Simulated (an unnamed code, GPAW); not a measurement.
# A 10-layer slab of Zr(0001): work function by functional and basis

Aim: the work function of both faces of a 10-layer slab of Zr(0001), and its spread over functionals and bases.

Program: GPAW 26.7.0 and the unnamed code. Level of theory: unnamed-code plane waves; slab in vacuum with a dipole correction, relaxation; PAW set soft_1, in the first sound run; inputs show where later runs differ. Results are calculated unless marked as measured.

## Step 1: Starting point

The cell holds 10 atoms: 10 Zr. Cell: a = 3.230 Å, b = 3.230 Å, c = 39.154 Å, α = 90.0°, β = 90.0°, γ = 60.0°. Vacuum lies along c.

Structure file:

```cif
data_structure
_symmetry_space_group_name_H-M 'P 1'
_symmetry_Int_Tables_number 1
_cell_length_a 3.2300
_cell_length_b 3.2300
_cell_length_c 39.1543
_cell_angle_alpha 90.000
_cell_angle_beta 90.000
_cell_angle_gamma 60.000
_cell_volume 353.76
loop_
_atom_site_label
_atom_site_type_symbol
_atom_site_fract_x
_atom_site_fract_y
_atom_site_fract_z
_atom_site_occupancy
Zr1 Zr 0.66667 0.66667 0.20432 1
Zr2 Zr 0.00000 0.00000 0.27003 1
Zr3 Zr 0.66667 0.66667 0.33573 1
Zr4 Zr 0.00000 0.00000 0.40144 1
Zr5 Zr 0.66667 0.66667 0.46715 1
Zr6 Zr 0.00000 0.00000 0.53285 1
Zr7 Zr 0.66667 0.66667 0.59856 1
Zr8 Zr 0.00000 0.00000 0.66427 1
Zr9 Zr 0.66667 0.66667 0.72997 1
Zr10 Zr 0.00000 0.00000 0.79568 1
```

## Step 2: Relaxation

The atoms are relaxed first, since the surface dipole, and with it the work function, follows the positions of the outer layers. The lowest 5 atoms are held at bulk positions and keep their forces.

Contents of input.yaml:

```yaml
crystal:
  lattice:
    - [3.23, 0.0, 0.0]
    - [1.615, 2.7972620542, 0.0]
    - [0.0, 0.0, 39.154255]
  atoms:
    - { symbol: Zr, position: [0.6666666667, 0.6666666667, 0.2043200669] }
    - { symbol: Zr, position: [0.0, 0.0, 0.2700267187] }
    - { symbol: Zr, position: [0.6666666667, 0.6666666667, 0.3357333705] }
    - { symbol: Zr, position: [0.0, 0.0, 0.4014400223] }
    - { symbol: Zr, position: [0.6666666667, 0.6666666667, 0.4671466741] }
    - { symbol: Zr, position: [0.0, 0.0, 0.5328533259] }
    - { symbol: Zr, position: [0.6666666667, 0.6666666667, 0.5985599777] }
    - { symbol: Zr, position: [0.0, 0.0, 0.6642666295] }
    - { symbol: Zr, position: [0.6666666667, 0.6666666667, 0.7299732813] }
    - { symbol: Zr, position: [0.0, 0.0, 0.7956799331] }
kpoints:
  mp_grid: { grid: [11, 11, 1] }
hamiltonian:
  xc: pbe
  pseudopotentials: { kind: paw, paw: { folder: soft_1 } }
scf:
  occupations: { method: fermi_dirac, width: 0.1 }
efield:
  axis: 3
  dipole_correction: true
  ramp_width: 0.05
relax:
  f_tol: 0.02
  max_steps: 60
  constraints: [{ sites: [0, 1, 2, 3, 4] }]
output:
  write_potential: true
  write_density: true
  volumetric_format: npy
```

Command:

```console
$ dft run input.yaml --threads 4 --pin off --max-ram 8192MiB --backend cpu --events-out ev --progress --plain --runs-dir out
```

Numbers of over 12 decimals in the logs are rounded to 6 here.

What it wrote:

```text
Engine: dft, aarch64-unknown-linux-gnu
Pseudopotentials: kind: paw
Pseudopotential: Zr, paw, valence charge 12, recommended cutoff 420 eV (normal), soft_1/Zr.paw
Functional definition: PBE
  parameter kappa = 0.804
  parameter beta = 0.066725
  exchange = pbe_x(kappa = kappa, mu = beta*pi^2/3)
  correlation = pbe_c(beta = beta)
Crystal: 10 atoms, lattice volume = 353.765 Å³
Basis set: ecut = 420 eV, 7007 PW (Γ), exchange–correlation on 48×48×540 points (8 copies of the dense FFT grid, shifted against one another)
Bands: 72, of which v1, the nominal top of the filled ones, is band 60 counted from 1 (59 counted from 0)
Symmetry: 6 space group operations
k-points: 16 of 121 (time reversal used)
Non-local potential: Zr, projectors of the file, l = 0: 3, l = 1: 2, l = 2: 2, l = 3: 1
PAW form: soft (Blöchl's): semilocal exchange-correlation on the pseudo side does not see the compensation charge
PAW one-centre angular grid: Zr, 590 points (default); XC on 64 Gauss nodes
Initial density: superposition of atomic densities (neutral atoms: chi_scale 0, normalization atom)
Initial wavefunctions: pseudopotential atomic-orbital guess
Functional: x = pbe(κ = 0.804, μ = 0.219515), c = pbe(β = 0.066725)
SCF iter   1: F=—  HF=-41840.690912 eV  |F-HF|=—  |Δ(HF+E_count)|=         —  Δρ=3.23e-2  dr2=1.54e2  ethr=3.10e-3  p=0.000 e·Å  D=1.50e-14 V/Å  ΔV_dip=-0.00 eV  dr2_dipole=2.06e-6  V_vac-E_F(+/−)=7.63/7.63 eV  ⟨swp⟩=8.6  Hψ=5158  notcnv=0
efield: sawtooth ramp at fractional position 0.9750 (placed from the atoms, in the widest stretch of the axis that holds none; the zero of the levels goes with the place), width 0.0500; the density the first Hamiltonian is built on has a dipole p = 0.000 e·Å; the dipole correction subtracts the counter field D = 1.50e-14 V/Å, which shifts the + side's vacuum level by -0.00 eV against the − side's; the planar-averaged density in the ramp window peaks in size at 6.6e-8 e/Å³
preconditioner: auto → LDOS  [metal: Δε(μ)=0.020 eV  Ē_g=2.628 eV  σ=0.100 eV  W_gap=0.05  n_scr=58 (ndim 8)  ℏωp=12.5 eV  f_vac=0.297  D(μ)=12.92/eV (n_scr^D=122)  β→1.0]
SCF iter   2: F=—  HF=-41843.149592 eV  |F-HF|=—  |Δ(HF+E_count)|=    2.46e0  Δρ=4.11e-2  dr2=4.25e2  ethr=3.10e-3  p=0.000 e·Å  D=3.72e-5 V/Å  ΔV_dip=-0.00 eV  dr2_dipole=1.13e-5  V_vac-E_F(+/−)=0.19/0.19 eV  ⟨swp⟩=11.7  Hψ=6797  notcnv=1  recentre
SCF iter   3: F=—  HF=-41837.696861 eV  |F-HF|=—  |Δ(HF+E_count)|=    5.45e0  Δρ=1.68e-2  dr2=4.70e1  ethr=3.10e-3  p=0.000 e·Å  D=2.17e-5 V/Å  ΔV_dip=-0.00 eV  dr2_dipole=3.87e-6  V_vac-E_F(+/−)=5.62/5.62 eV  ⟨swp⟩=11.1  Hψ=5320  notcnv=0
SCF iter   4: F=—  HF=-41837.105091 eV  |F-HF|=—  |Δ(HF+E_count)|=   5.92e-1  Δρ=8.67e-3  dr2=1.98e1  ethr=3.10e-3  p=-0.000 e·Å  D=-6.16e-6 V/Å  ΔV_dip=0.00 eV  dr2_dipole=1.54e-5  V_vac-E_F(+/−)=3.73/3.73 eV  ⟨swp⟩=4.8  Hψ=2178  notcnv=0
SCF iter   5: F=—  HF=-41836.989544 eV  |F-HF|=—  |Δ(HF+E_count)|=   1.16e-1  Δρ=5.03e-3  dr2=6.75e0  ethr=3.10e-3  p=0.000 e·Å  D=1.90e-5 V/Å  ΔV_dip=-0.00 eV  dr2_dipole=8.66e-8  V_vac-E_F(+/−)=3.79/3.79 eV  ⟨swp⟩=1.2  Hψ=1255  notcnv=0
SCF iter   6: F=—  HF=-41836.919139 eV  |F-HF|=—  |Δ(HF+E_count)|=   7.04e-2  Δρ=9.25e-4  dr2=1.19e-1  ethr=3.10e-3  p=0.000 e·Å  D=1.25e-5 V/Å  ΔV_dip=-0.00 eV  dr2_dipole=3.06e-7  V_vac-E_F(+/−)=4.03/4.03 eV  ⟨swp⟩=1.8  Hψ=1247  notcnv=0
SCF iter   7: F=—  HF=-41836.918833 eV  |F-HF|=—  |Δ(HF+E_count)|=   3.06e-4  Δρ=2.34e-4  dr2=2.53e-3  ethr=9.89e-5  p=0.000 e·Å  D=8.65e-6 V/Å  ΔV_dip=-0.00 eV  dr2_dipole=1.59e-9  V_vac-E_F(+/−)=4.19/4.19 eV  ⟨swp⟩=2.7  Hψ=1501  notcnv=0
SCF iter   8: F=—  HF=-41836.918689 eV  |F-HF|=—  |Δ(HF+E_count)|=   1.44e-4  Δρ=8.80e-5  dr2=1.37e-4  ethr=2.11e-6  p=0.000 e·Å  D=7.16e-7 V/Å  ΔV_dip=-0.00 eV  dr2_dipole=1.28e-8  V_vac-E_F(+/−)=4.22/4.22 eV  ⟨swp⟩=4.1  Hψ=2080  notcnv=0
SCF iter   9: F=—  HF=-41836.918705 eV  |F-HF|=—  |Δ(HF+E_count)|=   1.62e-5  Δρ=4.21e-5  dr2=1.76e-4  ethr=1.14e-7  p=0.000 e·Å  D=5.31e-7 V/Å  ΔV_dip=-0.00 eV  dr2_dipole=1.35e-10  V_vac-E_F(+/−)=4.21/4.21 eV  ⟨swp⟩=3.7  Hψ=2088  notcnv=0
SCF iter  10: F=—  HF=-41836.918708 eV  |F-HF|=—  |Δ(HF+E_count)|=   3.07e-6  Δρ=1.89e-5  dr2=2.68e-5  ethr=1.14e-7  p=0.000 e·Å  D=2.31e-7 V/Å  ΔV_dip=-0.00 eV  dr2_dipole=1.53e-11  V_vac-E_F(+/−)=4.20/4.20 eV  ⟨swp⟩=1.6  Hψ=1191  notcnv=0
SCF iter  11: F=-41836.918707 eV  HF=-41836.918708 eV  |F-HF|=6.91e-8  |Δ(HF+E_count)|=   5.76e-7  Δρ=4.55e-6  dr2=4.46e-7  ethr=8.33e-9  p=0.000 e·Å  D=4.34e-8 V/Å  ΔV_dip=-0.00 eV  dr2_dipole=8.30e-11  V_vac-E_F(+/−)=4.20/4.20 eV  ⟨swp⟩=18.5  Hψ=14205  notcnv=0
SCF 1 converged in 11 iterations: F = -41836.918707 eV  dr2 = 4.46e-7
  Residual-converged pass: ⟨swp⟩=1.4  Hψ=1223  notcnv=0  max |occ|·‖R‖ = 7.1e-9 eV (tolerance 1.0e-8 eV)  dr2=4.46e-7  dr2_onsite=6.31e-10  max |Δocc| = 1.5e-10
  greatest PAW one-centre occupation: 0.997 electrons in one spin orbital (limit 2), on the Zr atom at site 7 (counted from 0), in its partial waves of l = 0
relax step   1: F+E_penalty+E_count = -41836.91870749 eV  Δ(F+E_penalty+E_count) = +0.000e0 eV  max|allowed force component| = 5.701e-1 eV/Å  Δτ_max = 0.0000 Å  (11 SCF iters, dr2 threshold 1.00e-5 eV, accepted)
Initial density: handed on by an earlier stage of this run
Initial wavefunctions: those handed on with the density
SCF iter   1: F=—  HF=-41837.046534 eV  |F-HF|=—  |Δ(HF+E_count)|=         —  Δρ=6.53e-3  dr2=4.96e0  ethr=3.10e-3  p=0.000 e·Å  D=5.13e-8 V/Å  ΔV_dip=-0.00 eV  dr2_dipole=1.22e0  V_vac-E_F(+/−)=4.20/4.20 eV  ⟨swp⟩=5.6  Hψ=2778  notcnv=0
efield: sawtooth ramp at fractional position 0.9750 (handed on by an earlier solve), width 0.0500; the density the first Hamiltonian is built on has a dipole p = 0.000 e·Å; the dipole correction subtracts the counter field D = 5.13e-8 V/Å, which shifts the + side's vacuum level by -0.00 eV against the − side's; the planar-averaged density in the ramp window peaks in size at 2.3e-6 e/Å³
preconditioner: auto → LDOS  [metal: Δε(μ)=0.036 eV  Ē_g=2.414 eV  σ=0.100 eV  W_gap=0.09  n_scr=58 (ndim 8)  ℏωp=12.5 eV  f_vac=0.306  D(μ)=11.52/eV (n_scr^D=96)  β→1.0]
SCF iter   2: F=—  HF=-41836.948009 eV  |F-HF|=—  |Δ(HF+E_count)|=   9.85e-2  Δρ=3.13e-3  dr2=4.39e-1  ethr=3.10e-3  p=0.007 e·Å  D=3.40e-3 V/Å  ΔV_dip=-0.13 eV  dr2_dipole=7.53e-2  V_vac-E_F(+/−)=4.07/4.20 eV  ⟨swp⟩=2.9  Hψ=1469  notcnv=0
SCF iter   3: F=—  HF=-41836.937080 eV  |F-HF|=—  |Δ(HF+E_count)|=   1.09e-2  Δρ=1.07e-3  dr2=1.81e-2  ethr=3.66e-4  p=0.003 e·Å  D=1.64e-3 V/Å  ΔV_dip=-0.06 eV  dr2_dipole=3.51e-3  V_vac-E_F(+/−)=4.13/4.20 eV  ⟨swp⟩=2.5  Hψ=1901  notcnv=0
[...]
SCF iter   3: F=—  HF=-41836.959501 eV  |F-HF|=—  |Δ(HF+E_count)|=   1.82e-3  Δρ=5.01e-4  dr2=3.83e-3  ethr=3.71e-5  p=0.002 e·Å  D=8.36e-4 V/Å  ΔV_dip=-0.03 eV  dr2_dipole=1.36e-3  V_vac-E_F(+/−)=4.16/4.19 eV  ⟨swp⟩=2.1  Hψ=2058  notcnv=0
SCF iter   4: F=—  HF=-41836.958748 eV  |F-HF|=—  |Δ(HF+E_count)|=   7.53e-4  Δρ=1.31e-4  dr2=2.18e-4  ethr=3.19e-6  p=0.001 e·Å  D=5.24e-4 V/Å  ΔV_dip=-0.02 eV  dr2_dipole=2.17e-4  V_vac-E_F(+/−)=4.17/4.19 eV  ⟨swp⟩=2.1  Hψ=2014  notcnv=0
SCF iter   5: F=—  HF=-41836.958780 eV  |F-HF|=—  |Δ(HF+E_count)|=   3.17e-5  Δρ=4.53e-5  dr2=2.72e-5  ethr=1.81e-7  p=0.001 e·Å  D=4.78e-4 V/Å  ΔV_dip=-0.02 eV  dr2_dipole=2.77e-8  V_vac-E_F(+/−)=4.18/4.19 eV  ⟨swp⟩=2.2  Hψ=2000  notcnv=0
SCF iter   6: F=-41836.958775 eV  HF=-41836.958777 eV  |F-HF|=1.62e-6  |Δ(HF+E_count)|=   3.38e-6  Δρ=1.10e-5  dr2=2.01e-6  ethr=1.46e-8  p=0.001 e·Å  D=4.61e-4 V/Å  ΔV_dip=-0.02 eV  dr2_dipole=1.10e-7  V_vac-E_F(+/−)=4.18/4.19 eV  ⟨swp⟩=14.1  Hψ=12145  notcnv=0
SCF 3 converged in 6 iterations: F = -41836.958775 eV  dr2 = 2.01e-6
  Residual-converged pass: ⟨swp⟩=1.0  Hψ=1216  notcnv=0  max |occ|·‖R‖ = 7.0e-9 eV (tolerance 1.0e-8 eV)  dr2=2.01e-6  dr2_onsite=6.56e-9  max |Δocc| = 9.0e-11
relax step   3: F+E_penalty+E_count = -41836.95877507 eV  Δ(F+E_penalty+E_count) = -2.405e-2 eV  max|allowed force component| = 6.912e-2 eV/Å  Δτ_max = 0.0656 Å  (6 SCF iters, dr2 threshold 1.75e-5 eV, accepted)
SCF iter   1: F=—  HF=-41836.959838 eV  |F-HF|=—  |Δ(HF+E_count)|=         —  Δρ=3.34e-4  dr2=6.83e-3  ethr=1.23e-4  p=0.001 e·Å  D=4.61e-4 V/Å  ΔV_dip=-0.02 eV  dr2_dipole=1.40e-3  V_vac-E_F(+/−)=4.18/4.20 eV  ⟨swp⟩=1.6  Hψ=1465  notcnv=0
efield: sawtooth ramp at fractional position 0.9750 (handed on by an earlier solve), width 0.0500; the density the first Hamiltonian is built on has a dipole p = 0.001 e·Å; the dipole correction subtracts the counter field D = 4.61e-4 V/Å, which shifts the + side's vacuum level by -0.02 eV against the − side's; the planar-averaged density in the ramp window peaks in size at 2.5e-6 e/Å³
preconditioner: auto → LDOS  [metal: Δε(μ)=0.025 eV  Ē_g=2.406 eV  σ=0.100 eV  W_gap=0.06  n_scr=58 (ndim 8)  ℏωp=12.5 eV  f_vac=0.305  D(μ)=12.08/eV (n_scr^D=108)  β→1.0]
SCF iter   2: F=—  HF=-41836.959638 eV  |F-HF|=—  |Δ(HF+E_count)|=   2.01e-4  Δρ=1.99e-4  dr2=1.15e-3  ethr=5.69e-6  p=0.002 e·Å  D=7.84e-4 V/Å  ΔV_dip=-0.03 eV  dr2_dipole=6.59e-5  V_vac-E_F(+/−)=4.16/4.19 eV  ⟨swp⟩=2.0  Hψ=1577  notcnv=0
SCF iter   3: F=—  HF=-41836.959587 eV  |F-HF|=—  |Δ(HF+E_count)|=   5.08e-5  Δρ=5.97e-5  dr2=4.92e-5  ethr=9.56e-7  p=0.001 e·Å  D=6.11e-4 V/Å  ΔV_dip=-0.02 eV  dr2_dipole=1.10e-5  V_vac-E_F(+/−)=4.17/4.19 eV  ⟨swp⟩=2.0  Hψ=1964  notcnv=0
SCF iter   4: F=—  HF=-41836.959319 eV  |F-HF|=—  |Δ(HF+E_count)|=   2.68e-4  Δρ=1.77e-5  dr2=2.43e-6  ethr=4.10e-8  p=0.001 e·Å  D=6.27e-4 V/Å  ΔV_dip=-0.02 eV  dr2_dipole=1.65e-6  V_vac-E_F(+/−)=4.17/4.19 eV  ⟨swp⟩=2.2  Hψ=2094  notcnv=0
SCF iter   5: F=—  HF=-41836.959320 eV  |F-HF|=—  |Δ(HF+E_count)|=   8.03e-7  Δρ=5.45e-6  dr2=5.01e-7  ethr=2.02e-9  p=0.001 e·Å  D=6.11e-4 V/Å  ΔV_dip=-0.02 eV  dr2_dipole=2.02e-7  V_vac-E_F(+/−)=4.17/4.19 eV  ⟨swp⟩=2.4  Hψ=1900  notcnv=0
SCF iter   6: F=-41836.959320 eV  HF=-41836.959320 eV  |F-HF|=3.52e-8  |Δ(HF+E_count)|=   1.30e-8  Δρ=1.37e-6  dr2=3.29e-8  ethr=8.33e-11  p=0.001 e·Å  D=6.04e-4 V/Å  ΔV_dip=-0.02 eV  dr2_dipole=1.37e-8  V_vac-E_F(+/−)=4.17/4.19 eV  ⟨swp⟩=11.1  Hψ=10540  notcnv=0
SCF 4 converged in 6 iterations: F = -41836.959320 eV  dr2 = 3.29e-8
relax step   4: F+E_penalty+E_count = -41836.95931982 eV  Δ(F+E_penalty+E_count) = -5.447e-4 eV  max|allowed force component| = 1.119e-2 eV/Å  Δτ_max = 0.0099 Å  (6 SCF iters, accepted)
NSCF: frozen V_eff on 16 k-points
the band table was solved once a step of the walk had ended and its energy, with any forces and stress, was formed, with the checks that follow a solve (5566 applications of the Hamiltonian). They found nothing against the state; the energy, forces and stress were not computed again (output.eigenvalues in the input reference)
WARN: The output density's exchange-correlation potential varies sharply where the density is thin. Do not read a vacuum level from v_tot or v_xc, or from such a field of the output density. On a cell that repeats whose density bears no net charge and no dipole along the vacuum's axis use v_es (v_loc + v_h of the components); under efield.dipole_correction with no amplitude use v_es + v_field, which holds any externa [...]
SCF converged after 6 iterations
Free energy (F): -41836.959320 eV
Harris-Foulkes:  -41836.959320 eV  (|F-HF|=3.52e-8)
Internal energy: -41836.546084 eV  (E = F + TS)
E sigma→0 (E₀):  -41836.752702 eV
Entropy (-TS):   -0.413236 eV (-41.324 meV/atom)
Fermi energy:    7.828463 eV
Dipole field:    D = 0.000722 V/Å  (p = 0.001412 e·Å, saw-weighted, corrected)
Work function:   Φ+ = 4.1685 eV   Φ− = 4.1968 eV
Levels:          The Fermi level and band energies are counted from a zero that moves with the ramp; work functions are not
--- Per-component energies (eV) ---
  E_band       = -1706.057997
  E_kinetic    = 3152.231178
  E_local      = -117052.380627  (includes V_loc(G=0)·N_el)
  E_nonlocal   = 752.074334
  E_hartree    = 57103.076123
  E_xc         = -1542.289552
  E_vxc        = -1821.812798  (∫ρ·V_xc dr)
  E_paw        = -29638.828433  (= ΣΔE_a)
  E_vpaw       = -942.302566  (= ΣTr[D̂ρ^β])
  E_aug_tail   = -0.000251  (compensation charges beyond the density's cutoff)
  E_efield     = 0.000001  (sawtooth field / dipole correction)
  E_vefield    = -0.001830  (∫n·V_field dr)
  E_ewald      = 45389.571144
  E_smearing   = -0.413236  (= −TS)
  E_closure    = -0.000000  (closes the sum)
  Σ components = -41836.959320   (vs F -41836.959320, Δ=0.00e0)
--- Forces (eV/Å), atoms counted from 1 ---
  atom   1  Zr     0.00000000    -0.00000000     0.43663158
  atom   2  Zr    -0.00000000     0.00000000    -0.57203318
  atom   3  Zr    -0.00000000    -0.00000000     0.04003728
  atom   4  Zr     0.00000000     0.00000000     0.06589414
  atom   5  Zr     0.00000000    -0.00000000     0.03090722
  atom   6  Zr    -0.00000000     0.00000000    -0.00187934
  atom   7  Zr     0.00000000    -0.00000000     0.00338395
  atom   8  Zr    -0.00000000     0.00000000    -0.00481759
  atom   9  Zr    -0.00000000    -0.00000000     0.01118673
  atom  10  Zr    -0.00000000     0.00000000    -0.00936937
  max |Σ_I F_I| component: 5.86e-5 eV/Å
--- Band table (eV; the first three rows and the last of 16) ---
  k-point 0: bands = [... 56 lower, 8.5202, 8.5514, 8.5514, 8.5741, 8.5741, 8.6008, 8.6021, 8.6021, ... 8 higher]
  k-point 1: bands = [... 56 lower, 8.1823, 8.2357, 8.2789, 8.3333, 8.4301, 8.4382, 8.5346, 8.6226, ... 8 higher]
  k-point 2: bands = [... 56 lower, 7.6309, 7.6806, 7.7326, 7.9190, 7.9637, 8.1497, 8.2574, 8.4248, ... 8 higher]
  k-point 15: bands = [... 56 lower, 6.8327, 7.0913, 7.1551, 7.6642, 7.6849, 7.8487, 7.8888, 7.9584, ... 8 higher]
--- Relaxed structure (4 steps of the walk, 4 accepted, 0 SCFs on fresh bases) ---
  F+E_penalty+E_count = -41836.95931982 eV   max|allowed force component| = 1.119e-2 eV/Å
  atoms:
    - { symbol: Zr, position: [0.666667, 0.666667, 0.2043200669] }
    - { symbol: Zr, position: [0.0, 0.0, 0.2700267187] }
    - { symbol: Zr, position: [0.666667, 0.666667, 0.3357333705] }
    - { symbol: Zr, position: [0.0, 0.0, 0.4014400223] }
    - { symbol: Zr, position: [0.666667, 0.666667, 0.4671466741] }
    - { symbol: Zr, position: [1.1847642656841639e-18, 0, 0.533514] }
    - { symbol: Zr, position: [0.666667, 0.666667, 0.599369] }
    - { symbol: Zr, position: [2.394838292825981e-18, 0, 0.665601] }
    - { symbol: Zr, position: [0.666667, 0.666667, 0.733040] }
    - { symbol: Zr, position: [-8.509552773681547e-19, 0, 0.795206] }
```

It took 58 s on 4 threads of Arm Neoverse V1, shared host; peak memory 0.96 GiB.

Relaxation path:

| step | energy less that of the first step (eV) | largest force component (eV/Å) |
| --- | --- | --- |
| 1 | 0.0000 | 0.5701 |
| 2 | -0.0160 | 0.5290 |
| 3 | -0.0401 | 0.0691 |
| 4 | -0.0406 | 0.0112 |

Forces are held to the 6 operations that the run works with; a distortion that breaks them can't arise in this run.

The atoms that moved most (Å):

| atom | dx | dy | dz | length |
| --- | --- | --- | --- | --- |
| Zr9 | 0.000 | 0.000 | 0.120 | 0.120 |
| Zr8 | 0.000 | 0.000 | 0.052 | 0.052 |
| Zr7 | 0.000 | 0.000 | 0.032 | 0.032 |
| Zr6 | 0.000 | 0.000 | 0.026 | 0.026 |
| Zr10 | 0.000 | 0.000 | -0.019 | 0.019 |

Numbers from this step:

- free energy: -41836.9593 eV
- smearing term TS: 0.4132 eV
- symmetry operations: 6
- upper work function: 4.169 eV
- lower work function: 4.197 eV
- dipole along the normal: 0.001412 e·Å
- dipole field: 7.22e-4 V/Å
- vacuum level above: 12.00 eV
- vacuum level below: 12.03 eV

The electrostatic potential energy of an electron (with the applied field's), less the Fermi level, planar mean oscillates, so the rows of the table below give means over windows of 2.61 Å about each position, cut where the curve ends. Its maxima inside the range that stand out by 2 % of the span (Å: eV): 9.3: -0.106, 11.9: -0.324, 14.5: -0.439, 17.0: -0.348, 19.6: -0.183, 22.2: -0.286, 24.8: -0.252, 27.4: 0.0309, 29.9: -0.996. Its minima: 8.0: -17.0, 10.6: -16.9, 13.2: -16.8, 15.7: -16.8, 18.3: -16.9, 20.9: -16.9, 23.5: -16.9, 26.1: -16.8, 28.7: -16.8, 31.2: -17.0.

Electrostatic potential energy of an electron (with the applied field's), less the Fermi level, planar mean against z; means over each step:

| z (Å) | electrostatic potential energy of an electron (with the applied field's), less the Fermi level, planar mean (eV) |
| --- | --- |
| 1.30 | 4.19 |
| 3.92 | 4.17 |
| 6.53 | -1.33 |
| 9.14 | -8.40 |
| 11.75 | -8.48 |
| 14.36 | -8.51 |
| 16.97 | -8.50 |
| 19.58 | -8.31 |
| 22.19 | -8.46 |
| 24.80 | -8.35 |
| 27.41 | -7.99 |
| 30.02 | -9.41 |
| 32.63 | -1.24 |
| 35.24 | 4.15 |
| 37.85 | 4.17 |

The valence density, planar mean oscillates, so the rows of the table below give means over windows of 2.61 Å about each position, cut where the curve ends. Its maxima inside the range that stand out by 2 % of the span (Å: e/Å³): 8.0: 0.971, 10.6: 0.969, 13.2: 0.972, 15.7: 0.970, 18.3: 0.974, 20.9: 0.974, 23.5: 0.973, 26.1: 0.973, 28.7: 0.970, 31.2: 0.971. Its minima: 9.3: 0.175, 11.9: 0.173, 14.5: 0.173, 17.0: 0.173, 19.6: 0.168, 22.2: 0.172, 24.8: 0.169, 27.4: 0.162, 29.9: 0.201.

The valence density, planar mean by z; means over each step:

z (Å), valence density, planar mean (e/Å³) and a bar:
```
     1.30      0.000 
     3.92      0.001 
     6.53      0.190 ##########
     9.14      0.524 ###########################
    11.75      0.522 ###########################
    14.36      0.523 ###########################
    16.97      0.523 ###########################
    19.58      0.513 ###########################
    22.19      0.521 ###########################
    24.80      0.515 ###########################
    27.41      0.497 ##########################
    30.02      0.575 ##############################
    32.63      0.185 ##########
    35.24      0.001 
    37.85      0.000
```

The relaxation lowered the energy of the cell by 0.0406 eV.

[end of part 1 of 3]

[Logs are printed without paths, hosts, clocks, repeated set-up lines and the standing remarks that a program may print on its own settings, such as how far it seeks lower states.]

[Hosts, paths, dates, database ids (printed as entryN), source tags and the programs' standing remarks are cut or masked in the printed files.]
